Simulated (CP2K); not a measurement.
# Near-edge X-ray absorption of methylsilane by TDDFT, part 2 of 3

Wanted: line positions and strengths at the Si L₂,₃ and C K edges of methylsilane.

CP2K 2026.2; core excitations of methylsilane by linear-response TDDFT with core-valence separation.

So far. Step 2 (Relaxing the start structure): The optimisation converged. Bond lengths (Å): C1–Si2 1.875, C–H 1.098, Si–H 1.492. Step 4 (GW2X correction, Si L₂,₃ edge): The lowest line over the strength cut lies at 105.00 eV, against 101.15 eV (PBEh(45%), aug-pc-1).

**5. C K edge, PBEh(45%), aug-pc-1**

Level of this step: core excitations by linear-response TDDFT with core-valence separation, all-electron GAPW, PBEh(45%) (CP2K).

One atom of each bonding pattern is excited: C1 (bonded to Si and 3 H).

The input, run.inp:

```
&GLOBAL
  PROJECT mol
  RUN_TYPE ENERGY
  PRINT_LEVEL LOW
&END GLOBAL
&FORCE_EVAL
  &DFT
    BASIS_SET_FILE_NAME EMSL_BASIS_SETS
    POTENTIAL_FILE_NAME POTENTIAL
    AUTO_BASIS RI_XAS MEDIUM
    CHARGE 0
    &MGRID
      CUTOFF 300
      REL_CUTOFF 50
      NGRIDS 5
    &END MGRID
    &QS
      METHOD GAPW
    &END QS
    &POISSON
      PERIODIC NONE
      PSOLVER WAVELET
    &END POISSON
    &SCF
      SCF_GUESS ATOMIC
      EPS_SCF 1.0E-07
      MAX_SCF 60
    &END SCF
    &XC
      &XC_FUNCTIONAL
        &HYB_GGA_XC_PBEH
          _BETA 0.45
        &END HYB_GGA_XC_PBEH
      &END XC_FUNCTIONAL
      &HF
        FRACTION 0.45
        &MEMORY
          MAX_MEMORY 3000
        &END MEMORY
      &END HF
    &END XC
    &XAS_TDP
      &DONOR_STATES
        DEFINE_EXCITED BY_INDEX
        ATOM_LIST 1
        STATE_TYPES 1s
        N_SEARCH 6
        LOCALIZE
      &END DONOR_STATES
      TAMM_DANCOFF T
      N_EXCITED 30
      GRID C 150 200
      &KERNEL
        RI_REGION 3
        &XC_FUNCTIONAL
          &HYB_GGA_XC_PBEH
            _BETA 0.45
          &END HYB_GGA_XC_PBEH
        &END XC_FUNCTIONAL
        &EXACT_EXCHANGE
          FRACTION 0.45
        &END EXACT_EXCHANGE
      &END KERNEL
    &END XAS_TDP
    &LOCALIZE
    &END LOCALIZE
  &END DFT
  &SUBSYS
    &CELL
      ABC 11 11 11
      PERIODIC NONE
    &END CELL
    &TOPOLOGY
      &CENTER_COORDINATES
      &END CENTER_COORDINATES
    &END TOPOLOGY
    &COORD
      C    -0.982726   -0.114582    0.016267
      Si    0.879378    0.103189   -0.015156
      H    -1.446514    0.574278    0.735471
      H    -1.251707   -1.139255    0.307612
      H    -1.418846    0.082120   -0.972505
      H     1.244606    1.495228   -0.410203
      H     1.507343   -0.835228   -0.991007
      H     1.468465   -0.165750    1.329522
    &END COORD
    &KIND C
      BASIS_SET aug-pc-1
      POTENTIAL ALL
    &END KIND
    &KIND Si
      BASIS_SET aug-pc-1
      POTENTIAL ALL
    &END KIND
    &KIND H
      BASIS_SET aug-pc-1
      POTENTIAL ALL
    &END KIND
  &END SUBSYS
&END FORCE_EVAL
```

Command:

```console
$ OMP_NUM_THREADS=2 cp2k.psmp -i run.inp -o run.out
```

Numbers of over 12 decimals in the logs are rounded to 6 here.

Log:

```text
 [... SCF ...]
 Total energy:                                              -331.053041
 [...]
  # Start of calculations for donor state of type 1s for atom   1 of kind C
    The following localized MO(s) have been associated with the donor state(s)
    based on the overlap with the components of a minimal STO basis:
                                             Spin   MO index     overlap(sum)
                                                1          2          0.99666
    The next best overlap for spin 1 is 0.00000 for MO with index    1
    Mulliken population analysis retricted to the associated MO(s) yields:
                                                  Spin  MO index     charge
                                                     1         2      0.997
    Calculations done:
    First singlet XAS excitation energy (eV):                283.006310
  !===========================================================================!
  !     End of TDDFPT driven X-rays absorption spectroscopy calculations      !
  !===========================================================================!
 ENERGY| Total FORCE_EVAL ( QS ) energy [hartree]           -331.053041
```

It took 25 s on 2 threads of Arm Neoverse V1, shared host; peak memory 1.2 GiB; 43 s of CPU time.

104 basis functions. The leading line of an atom is its first one with 35 % of the strongest within 2.5 eV of its lowest line over the strength cut. The first lines with a strength over 0.0015, states within 0.01 eV together:

```tsv
atom	energy (eV)	states	strength, one atom
C1 (bonded to Si and 3 H)	283.96	3	0.0605
	284.49	1	0.0063
	285.22	2	0.0070
	285.43	2	0.0017
	285.72	1	0.0104
	286.05	1	0.0025
	286.17	2	0.0233
```

On this uncorrected scale the thresholds (GW2X ionisation energy less its shift, from the run below) lie at C1 285.3 eV; lines above them are discretised continuum.

Broadened with Gaussians of full width 0.5 eV, alike atoms added (oscillator strength per eV; rows of zeros left out):

```tsv
E (eV)	sum
283.25	0.001
283.50	0.010
283.75	0.068
284.00	0.113
284.25	0.053
284.50	0.017
284.75	0.007
285.00	0.009
285.25	0.017
285.50	0.021
285.75	0.029
286.00	0.046
286.25	0.049
286.50	0.019
286.75	0.004
287.00	0.001
287.25	0.001
287.50	0.006
287.75	0.009
288.00	0.005
288.25	0.011
288.50	0.030
288.75	0.025
289.00	0.007
289.25	0.001
289.50	0.001
289.75	0.004
290.00	0.011
290.25	0.018
290.50	0.026
```

**6. GW2X correction, C K edge**

Changed: GW2X switched on. The orbitals of the earlier run with this functional and basis are copied in, so most of the SCF is skipped.

Edit run.inp of step 5 so:

```diff
@@ -24,3 +24,3 @@
     &SCF
-      SCF_GUESS ATOMIC
+      SCF_GUESS RESTART
       EPS_SCF 1.0E-07
@@ -63,2 +63,4 @@
       &END KERNEL
+      &GW2X
+      &END GW2X
     &END XAS_TDP
```

Log:

```text
 [... SCF ...]
 Total energy:                                              -331.053041
 [...]
  # Start of calculations for donor state of type 1s for atom   1 of kind C
    The following localized MO(s) have been associated with the donor state(s)
    based on the overlap with the components of a minimal STO basis:
                                             Spin   MO index     overlap(sum)
                                                1          2          0.99666
[...]
4                        0.000001
      Final GW2X shift for this donor MO (eV):   5.841752
    Calculations done:
    First singlet XAS excitation energy (eV):                288.848065
    Ionization potentials for XPS (GW2X):                    291.137332
  !===========================================================================!
  !     End of TDDFPT driven X-rays absorption spectroscopy calculations      !
  !===========================================================================!
 ENERGY| Total FORCE_EVAL ( QS ) energy [hartree]           -330.270470
```

Elapsed: 11 s, on 2 threads; peak memory 1.2 GiB.

The closing ENERGY line (-330.270 Ha) differs from the SCF total energy (-331.053 Ha); it is printed after the GW2X step and isn't used here.

Against PBEh(45%) in aug-pc-1, the leading line moves by +5.85 eV, to 289.81 eV.

```tsv
atom	GW2X shift (eV)	core ionisation energy (eV)	leading line (eV)	term value (eV)
C1	5.84	291.14	289.81	1.33
```

**7. Another functional, Si L₂,₃ edge**

Changed: functional from PBEh(45%) to PBE0.

The input, run.inp:

```
&GLOBAL
  PROJECT mol
  RUN_TYPE ENERGY
  PRINT_LEVEL LOW
&END GLOBAL
&FORCE_EVAL
  &DFT
    BASIS_SET_FILE_NAME EMSL_BASIS_SETS
    POTENTIAL_FILE_NAME POTENTIAL
    AUTO_BASIS RI_XAS MEDIUM
    CHARGE 0
    &MGRID
      CUTOFF 300
      REL_CUTOFF 50
      NGRIDS 5
    &END MGRID
    &QS
      METHOD GAPW
    &END QS
    &POISSON
      PERIODIC NONE
      PSOLVER WAVELET
    &END POISSON
    &SCF
      SCF_GUESS ATOMIC
      EPS_SCF 1.0E-07
      MAX_SCF 60
    &END SCF
    &RELATIVISTIC
      METHOD ZORA
      ZORA_TYPE MP
      TRANSFORMATION ATOM
    &END RELATIVISTIC
    &XC
      &XC_FUNCTIONAL
        &HYB_GGA_XC_PBEH
        &END HYB_GGA_XC_PBEH
      &END XC_FUNCTIONAL
      &HF
        FRACTION 0.25
        &MEMORY
          MAX_MEMORY 3000
        &END MEMORY
      &END HF
    &END XC
    &XAS_TDP
      &DONOR_STATES
        DEFINE_EXCITED BY_INDEX
        ATOM_LIST 2
        STATE_TYPES 2p
        N_SEARCH 6
        LOCALIZE
      &END DONOR_STATES
      TAMM_DANCOFF T
      N_EXCITED 16
      EXCITATIONS RCS_SINGLET
      EXCITATIONS RCS_TRIPLET
      SOC
      GRID Si 150 200
      &KERNEL
        RI_REGION 3
        &XC_FUNCTIONAL
          &HYB_GGA_XC_PBEH
          &END HYB_GGA_XC_PBEH
        &END XC_FUNCTIONAL
        &EXACT_EXCHANGE
          FRACTION 0.25
        &END EXACT_EXCHANGE
      &END KERNEL
    &END XAS_TDP
    &LOCALIZE
    &END LOCALIZE
  &END DFT
  &SUBSYS
    &CELL
      ABC 11 11 11
      PERIODIC NONE
    &END CELL
    &TOPOLOGY
      &CENTER_COORDINATES
      &END CENTER_COORDINATES
    &END TOPOLOGY
    &COORD
      C    -0.982726   -0.114582    0.016267
      Si    0.879378    0.103189   -0.015156
      H    -1.446514    0.574278    0.735471
      H    -1.251707   -1.139255    0.307612
      H    -1.418846    0.082120   -0.972505
      H     1.244606    1.495228   -0.410203
      H     1.507343   -0.835228   -0.991007
      H     1.468465   -0.165750    1.329522
    &END COORD
    &KIND C
      BASIS_SET aug-pc-1
      POTENTIAL ALL
    &END KIND
    &KIND Si
      BASIS_SET aug-pc-1
      POTENTIAL ALL
    &END KIND
    &KIND H
      BASIS_SET aug-pc-1
      POTENTIAL ALL
    &END KIND
  &END SUBSYS
&END FORCE_EVAL
```

Log:

```text
 [... SCF ...]
 Total energy:                                              -331.905526
 [...]
  # Start of calculations for donor state of type 2p for atom   2 of kind Si
    The following localized MO(s) have been associated with the donor state(s)
    based on the overlap with the components of a minimal STO basis:
                                             Spin   MO index     overlap(sum)
                                                1          4          1.12718
[...]
1         6      1.000
    Calculations done:
    First singlet XAS excitation energy (eV):                 97.945057
    First triplet XAS excitation energy (eV):                 97.809993
    First SOC XAS excitation energy (eV):                     97.638946
  !===========================================================================!
  !     End of TDDFPT driven X-rays absorption spectroscopy calculations      !
  !===========================================================================!
 ENERGY| Total FORCE_EVAL ( QS ) energy [hartree]           -331.905526
```

Wall time 27 s (2 threads); peak memory 1.1 GiB.

The lowest line over the strength cut lies at 97.76 eV, against 101.15 eV (PBEh(45%), aug-pc-1).

**8. Another functional, C K edge**

Changed: functional from PBEh(45%) to BHandHLYP.

Edit run.inp of step 5 so:

```diff
@@ -30,8 +30,7 @@
       &XC_FUNCTIONAL
-        &HYB_GGA_XC_PBEH
-          _BETA 0.45
-        &END HYB_GGA_XC_PBEH
+        &HYB_GGA_XC_BHANDHLYP
+        &END HYB_GGA_XC_BHANDHLYP
       &END XC_FUNCTIONAL
       &HF
-        FRACTION 0.45
+        FRACTION 0.5
         &MEMORY
@@ -55,8 +54,7 @@
         &XC_FUNCTIONAL
-          &HYB_GGA_XC_PBEH
-            _BETA 0.45
-          &END HYB_GGA_XC_PBEH
+          &HYB_GGA_XC_BHANDHLYP
+          &END HYB_GGA_XC_BHANDHLYP
         &END XC_FUNCTIONAL
         &EXACT_EXCHANGE
-          FRACTION 0.45
+          FRACTION 0.5
         &END EXACT_EXCHANGE
```

Log:

```text
 [... SCF ...]
 Total energy:                                              -331.167668
 [...]
  # Start of calculations for donor state of type 1s for atom   1 of kind C
    The following localized MO(s) have been associated with the donor state(s)
    based on the overlap with the components of a minimal STO basis:
                                             Spin   MO index     overlap(sum)
                                                1          2          0.99665
    The next best overlap for spin 1 is 0.00000 for MO with index    1
    Mulliken population analysis retricted to the associated MO(s) yields:
                                                  Spin  MO index     charge
                                                     1         2      0.997
    Calculations done:
    First singlet XAS excitation energy (eV):                285.011272
  !===========================================================================!
  !     End of TDDFPT driven X-rays absorption spectroscopy calculations      !
  !===========================================================================!
 ENERGY| Total FORCE_EVAL ( QS ) energy [hartree]           -331.167668
```

It took 24 s on 2 threads; peak memory 1.2 GiB; 41 s of CPU time.

Against PBEh(45%) in aug-pc-1, the leading line moves by +1.98 eV, to 285.94 eV; the strength of C1's goes from 0.0605 to 0.0515. The next line of C1 over the strength cut lies 0.15 eV higher, against 0.53.

**9. GW2X on another functional, Si L₂,₃ edge**

Changed: functional from PBEh(45%) to PBE0 and GW2X switched on. The orbitals of the earlier run with this functional and basis are copied in, so most of the SCF is skipped.

The input, run.inp:

```
&GLOBAL
  PROJECT mol
  RUN_TYPE ENERGY
  PRINT_LEVEL LOW
&END GLOBAL
&FORCE_EVAL
  &DFT
    BASIS_SET_FILE_NAME EMSL_BASIS_SETS
    POTENTIAL_FILE_NAME POTENTIAL
    AUTO_BASIS RI_XAS MEDIUM
    CHARGE 0
    &MGRID
      CUTOFF 300
      REL_CUTOFF 50
      NGRIDS 5
    &END MGRID
    &QS
      METHOD GAPW
    &END QS
    &POISSON
      PERIODIC NONE
      PSOLVER WAVELET
    &END POISSON
    &SCF
      SCF_GUESS RESTART
      EPS_SCF 1.0E-07
      MAX_SCF 60
    &END SCF
    &RELATIVISTIC
      METHOD ZORA
      ZORA_TYPE MP
      TRANSFORMATION ATOM
    &END RELATIVISTIC
    &XC
      &XC_FUNCTIONAL
        &HYB_GGA_XC_PBEH
        &END HYB_GGA_XC_PBEH
      &END XC_FUNCTIONAL
      &HF
        FRACTION 0.25
        &MEMORY
          MAX_MEMORY 3000
        &END MEMORY
      &END HF
    &END XC
    &XAS_TDP
      &DONOR_STATES
        DEFINE_EXCITED BY_INDEX
        ATOM_LIST 2
        STATE_TYPES 2p
        N_SEARCH 6
        LOCALIZE
      &END DONOR_STATES
      TAMM_DANCOFF T
      N_EXCITED 16
      EXCITATIONS RCS_SINGLET
      EXCITATIONS RCS_TRIPLET
      SOC
      GRID Si 150 200
      &KERNEL
        RI_REGION 3
        &XC_FUNCTIONAL
          &HYB_GGA_XC_PBEH
          &END HYB_GGA_XC_PBEH
        &END XC_FUNCTIONAL
        &EXACT_EXCHANGE
          FRACTION 0.25
        &END EXACT_EXCHANGE
      &END KERNEL
      &GW2X
      &END GW2X
    &END XAS_TDP
    &LOCALIZE
    &END LOCALIZE
  &END DFT
  &SUBSYS
    &CELL
      ABC 11 11 11
      PERIODIC NONE
    &END CELL
    &TOPOLOGY
      &CENTER_COORDINATES
      &END CENTER_COORDINATES
    &END TOPOLOGY
    &COORD
      C    -0.982726   -0.114582    0.016267
      Si    0.879378    0.103189   -0.015156
      H    -1.446514    0.574278    0.735471
      H    -1.251707   -1.139255    0.307612
      H    -1.418846    0.082120   -0.972505
      H     1.244606    1.495228   -0.410203
      H     1.507343   -0.835228   -0.991007
      H     1.468465   -0.165750    1.329522
    &END COORD
    &KIND C
      BASIS_SET aug-pc-1
      POTENTIAL ALL
    &END KIND
    &KIND Si
      BASIS_SET aug-pc-1
      POTENTIAL ALL
    &END KIND
    &KIND H
      BASIS_SET aug-pc-1
      POTENTIAL ALL
    &END KIND
  &END SUBSYS
&END FORCE_EVAL
```

Log:

```text
 [... SCF ...]
 Total energy:                                              -331.905526
 [...]
  # Start of calculations for donor state of type 2p for atom   2 of kind Si
    The following localized MO(s) have been associated with the donor state(s)
    based on the overlap with the components of a minimal STO basis:
                                             Spin   MO index     overlap(sum)
                                                1          4          1.12718
[...]
First SOC XAS excitation energy (eV):                    105.819058
    Ionization potentials for XPS (GW2X + SOC):              108.089383
                                                             107.498730
                                                             107.461476
  !===========================================================================!
  !     End of TDDFPT driven X-rays absorption spectroscopy calculations      !
  !===========================================================================!
 ENERGY| Total FORCE_EVAL ( QS ) energy [hartree]           -331.152982
```

Run time: 13 s. Hardware: 2 threads; peak memory 1.1 GiB.

The closing ENERGY line (-331.153 Ha) differs from the SCF total energy (-331.906 Ha); it is printed after the GW2X step and isn't used here.

The lowest line over the strength cut lies at 105.95 eV, against 101.15 eV (PBEh(45%), aug-pc-1).

Core ionisation energies at this level: Si2 107.46/107.50/108.09 eV; the 2p½ level lies 0.61 eV above the 2p3/2 pair.

[end of part 2 of 3]

[Banner, clock and machine lines of the logs are left out without a mark of their own.]

[Logs are printed without paths, hosts, clocks, repeated set-up lines and the standing remarks that a program may print on its own settings, such as how far it seeks lower states.]

[Hosts, paths, dates, database ids (printed as entryN), source tags and the programs' standing remarks are cut or masked in the printed files.]
